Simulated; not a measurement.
## free-standing triangular Co monolayer, spacing 2.375 A: which magnetic order is lowest

A self-consistent run ends on one state, which hangs on the start. Several orders of free-standing triangular Co monolayer, spacing 2.375 A are therefore started and their energies compared.

Main program and level: unnamed code; PBE; plane-wave spin-polarised DFT, collinear, PAW, self-consistent single point; PAW set soft_1.

### Step 1. Starting point

The cell holds 1 atom: 1 Co. Cell: a = 2.375 Å, b = 2.375 Å, c = 14.000 Å, α = 90.0°, β = 90.0°, γ = 120.0°. model lattice. Vacuum lies along c.

Coordinates:

```cif
data_structure
_symmetry_space_group_name_H-M 'P 1'
_symmetry_Int_Tables_number 1
_cell_length_a 2.3750
_cell_length_b 2.3750
_cell_length_c 14.0000
_cell_angle_alpha 90.000
_cell_angle_beta 90.000
_cell_angle_gamma 120.000
_cell_volume 68.39
loop_
_atom_site_label
_atom_site_type_symbol
_atom_site_fract_x
_atom_site_fract_y
_atom_site_fract_z
_atom_site_occupancy
Co1 Co 0.00000 0.00000 0.50000 1
```

### Step 2. Start 1: ferro +

A self-consistent run from these starting moments shows which magnetic state they lead to.

All moments start parallel, the simplest order.

input.yaml reads:

```yaml
crystal:
  lattice:
    - [2.375, 0.0, 0.0]
    - [-1.1875, 2.05681, 0.0]
    - [0.0, 0.0, 14.0]
  atoms:
    - { symbol: Co, position: [0.0, 0.0, 0.5], spin: 2.0 }
magnetization:
  spin_polarized: true
kpoints:
  mp_grid: { grid: [22, 22, 1] }
hamiltonian:
  xc: pbe
  pseudopotentials: { kind: paw, paw: { folder: soft_1 } }
scf:
  occupations: { method: fermi_dirac, width: 0.05 }
  lower_state_search: "off"
checkpoint:
  write: ground.run
  compress: false
  write_wavefunctions: false
  write_every: 100000
```

Command:

```bash
> dft run input.yaml --threads 4 --pin off --max-ram 8192MiB --backend cpu --events-out ev --progress --plain --runs-dir out
```

Numbers of over 12 decimals in the logs are rounded to 6 here.

What it wrote:

```text
Engine: dft, aarch64-unknown-linux-gnu
Pseudopotentials: kind: paw
Pseudopotential: Co, paw, valence charge 17, recommended cutoff 420 eV (normal), soft_1/Co.paw
Functional definition: PBE
  parameter kappa = 0.804
  parameter beta = 0.066725
  exchange = pbe_x(kappa = kappa, mu = beta*pi^2/3)
  correlation = pbe_c(beta = beta)
Crystal: 1 atoms, lattice volume = 68.389 Å³
Basis set: ecut = 420 eV, 1283 PW (Γ)
Bands: 14, of which v1, the nominal top of the filled ones, is band 9 counted from 1 (8 counted from 0)
Symmetry: 24 space group operations
Space group: P6/mmm (ITA 191), of the structure as read, at distance tolerance 4.1e-5 Å
Magnetic group: BNS 191.233 (UNI 1463), of the structure as read, at distance tolerance 4.1e-5 Å
k-points: 52 of 484
Non-local potential: Co, projectors of the file, l = 0: 3, l = 1: 2, l = 2: 3, l = 3: 1
PAW form: soft (Blöchl's): semilocal exchange-correlation on the pseudo side does not see the compensation charge
PAW one-centre angular grid: Co, 590 points (default); XC on 64 Gauss nodes
Initial density: superposition of atomic densities (neutral atoms: chi_scale 0, normalization atom)
Starting moments: Σ|m| = 2 μB on 1 of 1 site
Initial wavefunctions: pseudopotential atomic-orbital guess
Functional: x = pbe(κ = 0.804, μ = 0.219515), c = pbe(β = 0.066725)
SCF iter   1: F=—  HF=-5125.065831 eV  |F-HF|=—  |Δ(HF+E_count)|=         —  Δρ=2.86e-2 (↑2.86e-2 ↓2.40e-2)  dr2=1.79e0  dr2_m=8.72e-2  M=1.893 μB ∫|m|=1.898 μB  β_m=1.00  ethr=3.10e-3  ⟨swp⟩=6.2  Hψ=8757  notcnv=0
preconditioner: auto → LDOS  [metal: Δε(μ)=0.015 eV  Ē_g=10.304 eV  σ=0.050 eV  W_gap=0.07  n_scr=8 (ndim 8)  ℏωp=13.5 eV  f_vac=0.695  D(μ)=1.77/eV (n_scr^D=8)]
spin=Collinear: LDOS preconditioning applied to the charge; magnetization (m = ρ↑ − ρ↓) channel mixes plain (no charge-response kernel on spin).
SCF iter   2: F=—  HF=-5124.884613 eV  |F-HF|=—  |Δ(HF+E_count)|=   1.81e-1  Δρ=1.68e-2 (↑1.68e-2 ↓8.67e-3)  dr2=7.09e-1  dr2_m=1.90e-2  M=1.893 μB ∫|m|=1.947 μB  β_m=1.00  ethr=3.10e-3  ⟨swp⟩=2.1  Hψ=2755  notcnv=0  defer=49
SCF iter   3: F=—  HF=-5124.704901 eV  |F-HF|=—  |Δ(HF+E_count)|=   1.80e-1  Δρ=6.00e-3 (↑4.00e-3 ↓6.00e-3)  dr2=4.77e-2  dr2_m=5.08e-3  M=1.872 μB ∫|m|=1.970 μB  β_m=1.00  ethr=3.10e-3  ⟨swp⟩=3.4  Hψ=2654  notcnv=0  defer=49
SCF iter   4: F=—  HF=-5124.721758 eV  |F-HF|=—  |Δ(HF+E_count)|=   1.69e-2  Δρ=3.79e-3 (↑3.79e-3 ↓3.01e-3)  dr2=1.71e-2  dr2_m=1.28e-3  M=1.873 μB ∫|m|=1.991 μB  β_m=1.00  ethr=2.81e-4  ⟨swp⟩=2.7  Hψ=2983  notcnv=0  defer=53
SCF iter   5: F=—  HF=-5124.737811 eV  |F-HF|=—  |Δ(HF+E_count)|=   1.61e-2  Δρ=1.96e-3 (↑1.67e-3 ↓1.96e-3)  dr2=9.74e-4  dr2_m=1.64e-3  M=1.886 μB ∫|m|=2.020 μB  β_m=1.00  ethr=1.01e-4  ⟨swp⟩=2.2  Hψ=2202  notcnv=0  defer=53
SCF iter   6: F=—  HF=-5124.743141 eV  |F-HF|=—  |Δ(HF+E_count)|=   5.33e-3  Δρ=9.39e-4 (↑5.38e-4 ↓9.39e-4)  dr2=2.58e-4  dr2_m=1.62e-4  M=1.889 μB ∫|m|=2.029 μB  β_m=1.00  ethr=5.73e-6  ⟨swp⟩=2.0  Hψ=2424  notcnv=0  defer=53
SCF iter   7: F=—  HF=-5124.747778 eV  |F-HF|=—  |Δ(HF+E_count)|=   4.64e-3  Δρ=3.56e-4 (↑3.56e-4 ↓1.57e-4)  dr2=8.58e-5  dr2_m=2.78e-5  M=1.890 μB ∫|m|=2.032 μB  β_m=0.30  ethr=1.52e-6  ⟨swp⟩=2.1  Hψ=2815  notcnv=0  defer=53
Mixer restart at iter 7: flushing history
spin-set hold released at iteration 7 (site moments contracting): the magnetisation degrees of freedom join the quasi-Newton model from the next iteration; the mixer history was flushed
SCF iter   8: F=—  HF=-5124.750529 eV  |F-HF|=—  |Δ(HF+E_count)|=   2.75e-3  Δρ=3.67e-4 (↑3.17e-4 ↓3.67e-4)  dr2=2.13e-5  dr2_m=6.71e-5  M=1.891 μB ∫|m|=2.036 μB  β_m=0.65  ethr=5.05e-7  ⟨swp⟩=2.1  Hψ=2652  notcnv=0  defer=53
SCF iter   9: F=—  HF=-5124.753453 eV  |F-HF|=—  |Δ(HF+E_count)|=   2.92e-3  Δρ=5.55e-4 (↑5.55e-4 ↓1.41e-4)  dr2=9.67e-5  dr2_m=5.76e-5  M=1.892 μB ∫|m|=2.045 μB  β_m=0.71  ethr=1.25e-7  ⟨swp⟩=3.0  Hψ=3058  notcnv=0  defer=53
SCF iter  10: F=—  HF=-5124.753478 eV  |F-HF|=—  |Δ(HF+E_count)|=   2.55e-5  Δρ=4.51e-4 (↑7.27e-5 ↓4.51e-4)  dr2=1.15e-4  dr2_m=2.36e-5  M=1.893 μB ∫|m|=2.047 μB  β_m=0.74  ethr=1.25e-7  ⟨swp⟩=2.6  Hψ=2850  notcnv=0  defer=53
SCF iter  11: F=—  HF=-5124.753471 eV  |F-HF|=—  |Δ(HF+E_count)|=   7.72e-6  Δρ=4.51e-5 (↑1.23e-5 ↓4.51e-5)  dr2=7.80e-7  dr2_m=4.58e-7  M=1.893 μB ∫|m|=2.048 μB  β_m=0.87  ethr=1.25e-7  ⟨swp⟩=2.5  Hψ=2647  notcnv=0  defer=53
iter 12 met the thresholds in force, and the SCF goes on: an eigenvalue changes by 5.35 meV, over its tolerance of 0.50 meV (output.eigenvalues, Limitations)
SCF iter  12: F=-5124.753472 eV  HF=-5124.753472 eV  |F-HF|=1.08e-7  |Δ(HF+E_count)|=   1.13e-6  Δρ=7.87e-6 (↑3.77e-6 ↓7.87e-6)  dr2=2.19e-8  dr2_m=1.43e-8  M=1.893 μB ∫|m|=2.048 μB  β_m=0.93  ethr=5.88e-10  ⟨swp⟩=2.0  Hψ=4313  notcnv=0
SCF iter  13: F=-5124.753472 eV  HF=-5124.753472 eV  |F-HF|=1.40e-9  |Δ(HF+E_count)|=   1.32e-7  Δρ=1.69e-6 (↑7.57e-7 ↓1.69e-6)  dr2=1.29e-9  dr2_m=3.71e-10  M=1.893 μB ∫|m|=2.048 μB  ethr=1.29e-10  ⟨swp⟩=1.1  Hψ=4286  notcnv=0
SCF 1 converged in 13 iterations: F = -5124.753472 eV  dr2 = 1.29e-9
  greatest PAW one-centre occupation: 1.001 electrons in one spin orbital (limit 2), on the Co atom at site 0 (counted from 0), in its partial waves of l = 1
SCF converged after 13 iterations
an eigenvalue changed by more than its tolerance at an iteration that met the thresholds in force, so the SCF went on 1 time: the last check found none over its tolerance
Magnetization: 1.8925 μB (9.4463 up, 7.5537 down)
Absolute magnetization: 2.0492 μB (∫|ρ↑−ρ↓|, with the PAW one-centre terms)
Spin contamination: 0.0442 ħ² per cell (⟨S²⟩ above its minimum at these occupations)
Per-site moments (μB) at R_I (Å): [(1.937781, 0.979687)]
Free energy (F): -5124.753472 eV
Harris-Foulkes:  -5124.753472 eV  (|F-HF|=1.40e-9)
Internal energy: -5124.741087 eV  (E = F + TS)
E sigma→0 (E₀):  -5124.747280 eV
Entropy (-TS):   -0.012384 eV (-12.384 meV/atom)
Fermi energy:    -1.227705 eV
--- Per-component energies (eV) ---
  E_band       = -580.142431
  E_kinetic    = 289.036342
  E_local      = -12847.031176  (includes V_loc(G=0)·N_el)
  E_nonlocal   = 435.507751
  E_hartree    = 6106.271513
  E_xc         = -90.141356
  E_vxc        = -115.805356  (∫ρ·V_xc dr)
  E_paw        = -1571.783951  (= ΣΔE_a)
  E_vpaw       = -554.389859  (= ΣTr[D̂ρ^β])
  E_aug_tail   = -0.000020  (compensation charges beyond the density's cutoff)
  E_ewald      = 2553.399809
  E_smearing   = -0.012384  (= −TS)
  E_closure    = 0.000000  (closes the sum)
  Σ components = -5124.753472   (vs F -5124.753472, Δ=0.00e0)
```

Run time: 2.6 s. Hardware: 4 threads of Arm Neoverse V2, shared host; peak memory 0.45 GiB; 7.2 s of CPU time.

In the SCF lines HF is the Harris–Foulkes energy and dr2 the Hartree energy of the density residual, in eV; the loop may stop once dr2 is under the threshold and the program's other checks hold. Hψ counts applications of the Hamiltonian.

Site moment by atom:

```csv
atom,site moment (μB)
Co1,1.94
```

The run ends ferromagnetic, with moments up to 1.94 μB.

### Step 3. Order 2, typed as antiferro q=(0,1/2,0) +−

Wavevectors q are in fractions of the reciprocal vectors of the first cell as typed.

Now an order with opposed moments, at the same cutoff and smearing.

This order needs a doubled cell of 2 atoms.

input.yaml, the sections that differ from step 2:

```yaml
crystal:
  lattice:
    - [2.375, 0.0, 0.0]
    - [-2.375, 4.11362, 0.0]
    - [0.0, 0.0, 14.0]
  atoms:
    - { symbol: Co, position: [0.0, 0.0, 0.5], spin: 2.0 }
    - { symbol: Co, position: [0.0, 0.5, 0.5], spin: -2.0 }
kpoints:
  mp_grid: { grid: [22, 11, 1] }
# magnetization, hamiltonian, scf, checkpoint: as in step 2
```

What it wrote:

```text
[...]
Crystal: 2 atoms, lattice volume = 136.778 Å³
Basis set: ecut = 420 eV, 2625 PW (Γ)
Bands: 23, of which v1, the nominal top of the filled ones, is band 17 counted from 1 (16 counted from 0)
Symmetry: 8 space group operations
[...]
k-points: 72 of 242
[...]
Starting moments: Σ|m| = 4 μB on 2 of 2 sites
Starting magnetic order: antiferromagnet; a translation exchanges its spin sublattices: spin-degenerate at every k-point
[...]
SCF iter   1: F=—  HF=-10249.572966 eV  |F-HF|=—  |Δ(HF+E_count)|=         —  Δρ=3.00e-2 (↑3.00e-2 ↓3.00e-2)  dr2=4.06e0  dr2_m=2.91e-1  M=0.000 μB ∫|m|=3.365 μB  β_m=0.30  ethr=3.10e-3  ⟨swp⟩=8.0  Hψ=8733  notcnv=0  defer=2
[...]
SCF iter  17: F=-10248.962907 eV  HF=-10248.962907 eV  |F-HF|=4.20e-8  |Δ(HF+E_count)|=   2.44e-7  Δρ=6.23e-6 (↑6.23e-6 ↓6.23e-6)  dr2=7.20e-8  dr2_m=1.79e-8  M=0.000 μB ∫|m|=3.137 μB  ethr=2.94e-10  ⟨swp⟩=3.5  Hψ=4432  notcnv=0
SCF 1 converged in 17 iterations: F = -10248.962907 eV  dr2 = 7.20e-8
[...]
SCF converged after 17 iterations
Magnetization: 0.0000 μB (17.0000 up, 17.0000 down)
Absolute magnetization: 3.1373 μB (∫|ρ↑−ρ↓|, with the PAW one-centre terms)
[...]
Per-site moments (μB) at R_I (Å): [(1.456015, 0.979687), (-1.456015, 0.979687)]
Free energy (F): -10248.962907 eV
[...]
Internal energy: -10248.911993 eV  (E = F + TS)
E sigma→0 (E₀):  -10248.937450 eV
Entropy (-TS):   -0.050914 eV (-25.457 meV/atom)
Fermi energy:    -1.123212 eV
[...]
```

The job ended after 4.8 s (4 threads; peak memory 0.65 GiB; 18 s of CPU time).

Site moment by atom:

```
atom  site moment (μB)
 Co1              1.46
 Co2             -1.46
```

The run ends antiferromagnetic, with moments up to 1.46 μB, 272 meV an atom above the first run in free energy.

### Step 4. The states side by side

Lowest of the starts tried; no proof of the ground state. Ranking, by row:

| typed order | final state | order kept | energy over the lowest (meV an atom) | energy (meV a magnetic atom) | largest moment (μB) | net moment (μB a cell) | atoms |
| --- | --- | --- | --- | --- | --- | --- | --- |
| ferro + | ferromagnetic | yes | 0 | 0 | 1.938 | 1.893 | 1 |
| antiferro q=(0,1/2,0) +- | antiferromagnetic | yes | 272 | 272 | 1.456 | 0 | 2 |

### Step 5. Summary of results

| Property | Result |
| --- | --- |
| lowest state found | ferromagnetic (typed ferro +) |
| largest site moment in that state | 1.94 μB |
| net moment a cell in that state | 1.89 μB |
| next state | antiferromagnetic, 272 meV a magnetic atom higher |

Of the runs that finished, the ferromagnetic state from the start «ferro +» lies lowest, with moments up to 1.94 μB, 272 meV a magnetic atom below the next, an antiferromagnetic state. The moment on Co1 and its copies runs from 1.46 to 1.94 μB over the orders, so it hangs on the order, and a model of rigid spins is rough.

To bear in mind: Only free energies at a smearing of 0.05 eV are compared; with states at the Fermi level the differences shift at zero width. Only 2 distinct end states were reached, which is no proof of the ground state: further patterns and wavevectors are not in the ranking. The program's own search for lower states was off in the run that this rests on.

[Logs and program files are shortened in this print: banners, set-up blocks, solver, clock and traceback lines can be left out without a mark of their own.]

[Logs are printed without paths, hosts, clocks, repeated set-up lines and the standing remarks that a program may print on its own settings, such as how far it seeks lower states.]

[Hosts, paths, dates, database ids (printed as entryN), source tags and the programs' standing remarks are cut or masked in the printed files.]

[Where a cell is said to come from a database of computed structures, the database is the Materials Project.]
